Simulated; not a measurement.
**InSe/InSe/InSe (GaSe type multilayer): the gap up the ladder of methods**

Wanted: a ladder of band gaps for InSe/InSe/InSe (GaSe type multilayer), from density functionals to G0W0.

Program: an electronic-structure code. Level of theory: density functionals, hybrids and G0W0, plane waves, PAW. Results are calculated unless marked as measured.

This is a report of a sequence of runs, with most program output left out.

## Step 1: The starting structure

The cell holds 12 atoms: 6 In and 6 Se. Cell: a = 3.955 Å, b = 3.955 Å, c = 66.500 Å, α = 90.0°, β = 90.0°, γ = 120.0°. Regions: layer 1 (InSe), 4 atoms (2 In and 2 Se); layer 2 (InSe), 4 atoms (2 In and 2 Se); layer 3 (InSe), 4 atoms (2 In and 2 Se). Vacuum lies along c.

The structure was relaxed with PBEsol-D3(BJ). At the settings of the band run the largest force is still 0.06 eV/Å. The runs that relaxed it are not among those shown. The default PAW set here is soft_2. Its files were made with PBE. The Coulomb interaction is cut off across the vacuum.

## Step 2: PBEsol on the 6×6×1 mesh

Levels along a band path and on the mesh show where this functional puts the band edges.

This step: DFT, PBEsol, plane waves, PAW.

The input, input.yaml:

```yaml
crystal:
  lattice:
    - [3.9546242821, 0.0, 0.0]
    - [-1.9773121411, 3.4248050907, 0.0]
    - [0.0, 0.0, 66.5]
  atoms:
    - { symbol: In, position: [0.3333333333, 0.6666666667, 0.3980441747] }
    - { symbol: In, position: [0.3333333333, 0.6666666667, 0.3566614305] }
    - { symbol: Se, position: [0.6666666667, 0.3333333333, 0.4174935535] }
    - { symbol: Se, position: [0.6666666667, 0.3333333333, 0.3371525813] }
    - { symbol: In, position: [0.6666666667, 0.3333333333, 0.5206742294] }
    - { symbol: In, position: [0.6666666667, 0.3333333333, 0.4793257706] }
    - { symbol: Se, position: [0.3333333333, 0.6666666667, 0.540106907] }
    - { symbol: Se, position: [0.3333333333, 0.6666666667, 0.459893093] }
    - { symbol: In, position: [0.3333333333, 0.6666666667, 0.6433385695] }
    - { symbol: In, position: [0.3333333333, 0.6666666667, 0.6019558253] }
    - { symbol: Se, position: [0.6666666667, 0.3333333333, 0.6628474187] }
    - { symbol: Se, position: [0.6666666667, 0.3333333333, 0.5825064465] }
  periodic: [true, true, false]
kpoints:
  mp_grid: { grid: [6, 6, 1] }
  band_path:
    path:
      - [0, 0, 0]
      - [0.5, 0, 0]
      - [0.3333333333333, 0.3333333333333, 0]
      - [0, 0, 0]
    npoints: 10
hamiltonian:
  xc: pbesol
scf:
  occupations: { method: fermi_dirac, width: 0.02 }
  n_extra_bands: 8
output:
  eigenvalues: true
  forces: true
  stress: true
  write_density: true
  write_potential: true
  elf: true
  volumetric_format: npy
```

On the command line:

```
$ dft run input.yaml --threads 3 --pin off --max-ram 92160MiB --backend cuda --events-out ev --progress --plain --runs-dir out --devices 1 --max-vram 13GiB
```

Wall time 13 s (1 × NVIDIA H100 80GB HBM3 (shared by 6 runs) with 3 threads of AMD EPYC 7R13 (Zen 3), shared host); peak memory 1.4 GiB; 21 s of CPU time.

Numbers from this step:

```
filled bands                    : 87
gap                             : 0.9101 eV
valence top at                  : k = (0.100, 0.000, 0.000)
conduction bottom at            : Γ
least direct gap                : 0.9981 eV
cell height                     : 66.50 Å
thickness between outer atoms   : 21.66 Å
ionisation potential (top face) : 5.469 eV
electron affinity (top face)    : 4.559 eV
```

Over mesh and path the gap is 0.910 eV, from k = (0.100, 0.000, 0.000) to k = Γ. The least direct gap found is 0.998 eV, at k = Γ. On the 6×6×1 mesh alone the same run gives 0.995 eV, so that mesh misses an edge of PBEsol: 0.995 − 0.910 = +0.085 eV.

## Step 3: PBEsol+SOC on the 6×6×1 mesh

This run has two-component orbitals with spin-orbit coupling.

This step: DFT, PBEsol with spin-orbit coupling, plane waves, PAW.

input.yaml, as its differences from that of step 2:

```diff
@@ -23,7 +23,7 @@
     path:
-      - [0, 0, 0]
-      - [0.5, 0, 0]
-      - [0.3333333333333, 0.3333333333333, 0]
-      - [0, 0, 0]
-    npoints: 10
+      - [0.0, 0.0, 0.0]
+      - [0.5, 0.0, 0.0]
+      - [0.3333333333, 0.3333333333, 0.0]
+      - [0.1, 0.0, 0.0]
+    npoints: 1
 hamiltonian:
@@ -32,3 +32,6 @@
   occupations: { method: fermi_dirac, width: 0.02 }
-  n_extra_bands: 8
+  n_extra_bands: 16
+magnetization:
+  noncollinear: true
+  spin_orbit: true
 output:
@@ -37,5 +40 @@
   stress: true
-  write_density: true
-  write_potential: true
-  elf: true
-  volumetric_format: npy
```

Wall time 15 s (1 × NVIDIA H100 80GB HBM3 (shared by 6 runs) with 3 threads); peak memory 1.7 GiB; 24 s of CPU time.

Numbers from this step:

```
gap                             : 0.8944 eV
valence top at                  : k = (0.100, 0.000, 0.000)
conduction bottom at            : Γ
least direct gap                : 0.9651 eV
cell height                     : 66.50 Å
thickness between outer atoms   : 21.66 Å
ionisation potential (top face) : 5.443 eV
electron affinity (top face)    : 4.549 eV
```

Over mesh and listed points the gap is 0.894 eV, from k = (0.100, 0.000, 0.000) to k = Γ. The least direct gap found is 0.965 eV, at k = Γ. On the 6×6×1 mesh alone the same run gives 0.965 eV, so that mesh misses an edge of PBEsol+SOC: 0.965 − 0.894 = +0.071 eV. PBEsol+SOC against PBEsol: 0.894 − 0.910 = −0.016 eV, with the same mesh, set of files (read in its fully relativistic form for the spin-orbit run) and cutoff, and both edges at the same k points. The spin-orbit run sees mesh and listed points alone, so its gap is an upper bound: the coupling can move an edge off these points, the more so as this crystal has no centre of inversion, and the change over the zone, its sign included where it is small, is not known.

## Step 4: HSE06 on the 6×6×1 mesh

HSE06 mixes in a quarter of exact exchange at short range.

This step: DFT, HSE06, plane waves, PAW.

input.yaml, as its differences from that of step 3:

```diff
@@ -29,12 +29,11 @@
 hamiltonian:
-  xc: pbesol
+  xc: hse06
 scf:
-  occupations: { method: fermi_dirac, width: 0.02 }
-  n_extra_bands: 16
-magnetization:
-  noncollinear: true
-  spin_orbit: true
+  occupations: { method: fixed }
+  n_extra_bands: 8
 output:
   eigenvalues: true
-  forces: true
-  stress: true
+  write_density: true
+  write_potential: true
+  elf: true
+  volumetric_format: npy
```

The job ended after 2.9 min (1 × NVIDIA H100 80GB HBM3 (shared by 6 runs) with 3 threads; peak memory 3.5 GiB).

Numbers from this step:

```
gap                             : 1.739 eV
valence top at                  : k = (0.100, 0.000, 0.000)
conduction bottom at            : Γ
least direct gap                : 1.784 eV
ionisation potential (top face) : 5.934 eV
electron affinity (top face)    : 4.195 eV
exact-exchange fraction         : 0.25
```

Over mesh and listed points the gap is 1.739 eV, from k = (0.100, 0.000, 0.000) to k = Γ. The least direct gap found is 1.784 eV, at k = Γ. On the 6×6×1 mesh alone the same run gives 1.784 eV, so that mesh misses an edge of HSE06: 1.784 − 1.739 = +0.045 eV. HSE06 against PBEsol: 1.739 − 0.910 = +0.829 eV, with the same mesh, files and cutoff, and both edges at the same k points. The program's warnings for this run: xc potential rough in thin density.

## Step 5: G0W0@PBEsol, 6×6×1 mesh, 1197 empty bands, screening to 70 eV

G0W0 replaces the xc potential by a self-energy built once from the orbitals of the start. Levels are corrected in the window of bands that the input names, at points of the mesh.

This step: G0W0 on PBEsol, plane waves, PAW.

input.yaml, as its differences from that of step 4:

```diff
@@ -21,19 +21,12 @@
   mp_grid: { grid: [6, 6, 1] }
-  band_path:
-    path:
-      - [0.0, 0.0, 0.0]
-      - [0.5, 0.0, 0.0]
-      - [0.3333333333, 0.3333333333, 0.0]
-      - [0.1, 0.0, 0.0]
-    npoints: 1
 hamiltonian:
-  xc: hse06
+  xc: pbesol
 scf:
   occupations: { method: fixed }
-  n_extra_bands: 8
-output:
-  eigenvalues: true
-  write_density: true
-  write_potential: true
-  elf: true
-  volumetric_format: npy
+  convergence: { dr2_threshold: 1.0e-10 }
+gw:
+  n_empty_bands: 1197
+  ecut_chi: 70.0
+  qp_bands: [v4, c4]
+  qp_kpoints: band_edges
+  screening: { model: contour_deformation }
```

Run time: 3.9 min. Hardware: 1 × NVIDIA H100 80GB HBM3 (shared by 6 runs) with 3 threads; peak memory 6.4 GiB; 5.9 min of CPU time.

Numbers from this step:

| Property | Result |
| --- | --- |
| bands summed | 1284 |
| plane waves in the screening matrix | 1237 |
| G0W0 gap over the corrected points | 1.610 eV |
| k of the valence top | 0, 0, 0 |
| k of the conduction bottom | 0, 0, 0 |
| starting gap on the mesh | 0.9948 eV |
| Z at the valence top | 0.7585 |
| Z at the conduction bottom | 0.7801 |
| least direct G0W0 gap over the corrected points | 1.610 eV |

Over 6 of 7 irreducible mesh points the G0W0 gap is 1.610 eV, direct, at k = Γ. The PBEsol gap of this run on the mesh is 0.995 eV. Other states bound it: the two that bound the G0W0 gap lie 0.998 eV apart in PBEsol, so state for state the correction is 1.610 − 0.998 = +0.612 eV, while gap against gap it is 1.610 − 0.995 = +0.615 eV. The program marks 1 of the 48 corrected levels as in doubt (Σc rises), neither edge state among them.

## Step 6: All levels together

Each gap is the least one over the points named; times are wall times on shared hosts, not benchmarks. A G0W0 time includes the run's own self-consistent start. Runs with listed points see these and the mesh alone, so an edge that moves elsewhere is missed. Rows marked * are further runs, not shown as steps, whose inputs differ from the G0W0 step on the same start in the columns given; solver thresholds can differ too.

```csv
level,mesh,"files, cutoff","bands summed, screening",points,gap (eV),valence top,conduction bottom,least direct gap (eV),time
PBEsol,6×6×1,"soft_2 PAW, 420 eV",-,mesh and path,0.910,"(0.100, 0.000, 0.000)",Γ,0.998,13 s
PBEsol+SOC,6×6×1,"soft_2 PAW, 420 eV",-,mesh and listed points,0.894,"(0.100, 0.000, 0.000)",Γ,0.965,15 s
HSE06,6×6×1,"soft_2 PAW, 420 eV",-,mesh and listed points,1.739,"(0.100, 0.000, 0.000)",Γ,1.784,2.9 min
G0W0@PBEsol*,6×6×1,"soft_2 PAW, 420 eV","566, 38 eV",6 of 7 irreducible mesh points,1.588,Γ,Γ,1.588,86 s
G0W0@PBEsol,6×6×1,"soft_2 PAW, 420 eV","1284, 70 eV",6 of 7 irreducible mesh points,1.610,Γ,Γ,1.610,3.9 min
```

## Step 7: Outcome

| Quantity | Value |
| --- | --- |
| PBEsol, over mesh and path | 0.910 eV |
| PBEsol+SOC, over mesh and listed points | 0.894 eV |
| HSE06, over mesh and listed points | 1.739 eV |
| G0W0@PBEsol (1284 bands, 6×6×1), over 6 of 7 irreducible mesh points | 1.610 eV |
| known limits | finite bands, screening cutoff and k mesh; no spin-orbit coupling in G0W0; d shells not analysed; screening cutoff under 40 eV in some runs |

The rows run from 0.894 eV (PBEsol+SOC) to 1.739 eV (HSE06). They differ in bands and screening cutoff of G0W0 and the points over which the gap was sought as well as in level, so only pairs that share these are like for like. PBEsol+SOC against PBEsol: 0.894 − 0.910 = −0.016 eV, with the same mesh, set of files (read in its fully relativistic form for the spin-orbit run) and cutoff, and both edges at the same k points. The spin-orbit run sees mesh and listed points alone, so its gap is an upper bound: the coupling can move an edge off these points, the more so as this crystal has no centre of inversion, and the change over the zone, its sign included where it is small, is not known. HSE06 against PBEsol: 1.739 − 0.910 = +0.829 eV, with the same mesh, files and cutoff, and both edges at the same k points. G0W0@PBEsol (1284 bands, 6×6×1) moves the gap of its own start on the mesh by 1.610 − 0.995 = +0.615 eV, with other states at the edges (they lie 0.998 eV apart at the start). Over mesh and path, PBEsol puts the valence top at k = (0.100, 0.000, 0.000), where no G0W0 correction was computed. The G0W0 gap over the whole zone is therefore not known from this run; at its settings it can only be equal to or under the 1.610 eV found, and no correction is carried over from another point. For the start itself the gap is 0.910 eV over mesh and path and 0.995 eV on the mesh of the G0W0 run. What spin-orbit coupling does to the G0W0 levels was not computed, so no sum with the G0W0 gap is formed. For G0W0@PBEsol: from 566 bands and 38 eV to 1284 bands and 70 eV the gap moves by 1.610 − 1.588 = +0.022 eV; bands and screening cutoff rise together, so their parts are not told apart. Two runs can't test a law of convergence, so the limit is not known. For G0W0@PBEsol (1284 bands, 6×6×1): the program marks 1 of the 48 corrected levels as in doubt (Σc rises), neither edge state among them. The G0W0 runs are scalar-relativistic. One-shot GW is known to converge slowly in bands for compounds with shallow d shells. The cell holds In; the filling of the d shell and its place against the gap were not analysed here. No pair of G0W0 runs that differ in the mesh alone is shown (6×6×1 is a supercell whose nearest images lie 24 Å apart), so the error from the mesh is not known here. G0W0 is shown with one set of atomic data (soft_2 PAW), so the error from the files is not known here. A screening cutoff under 40 eV is crude: G0W0@PBEsol with 566 bands at 38 eV.

[Paths, hosts, dates, memory and timing lines, banners, echoed tables and standing remarks are left out of the program output.]

[Logs are printed without paths, hosts, clocks, repeated set-up lines and the standing remarks that a program may print on its own settings, such as how far it seeks lower states.]

[Runs of the session that timed out or met a known fault of the program may be left out.]

[Cells called generated may have been cut or substituted from an entry of the Crystallography Open Database or the Materials Project.]

[Hosts, paths, dates, database ids (printed as entryN), source tags and the programs' standing remarks are cut or masked in the printed files.]
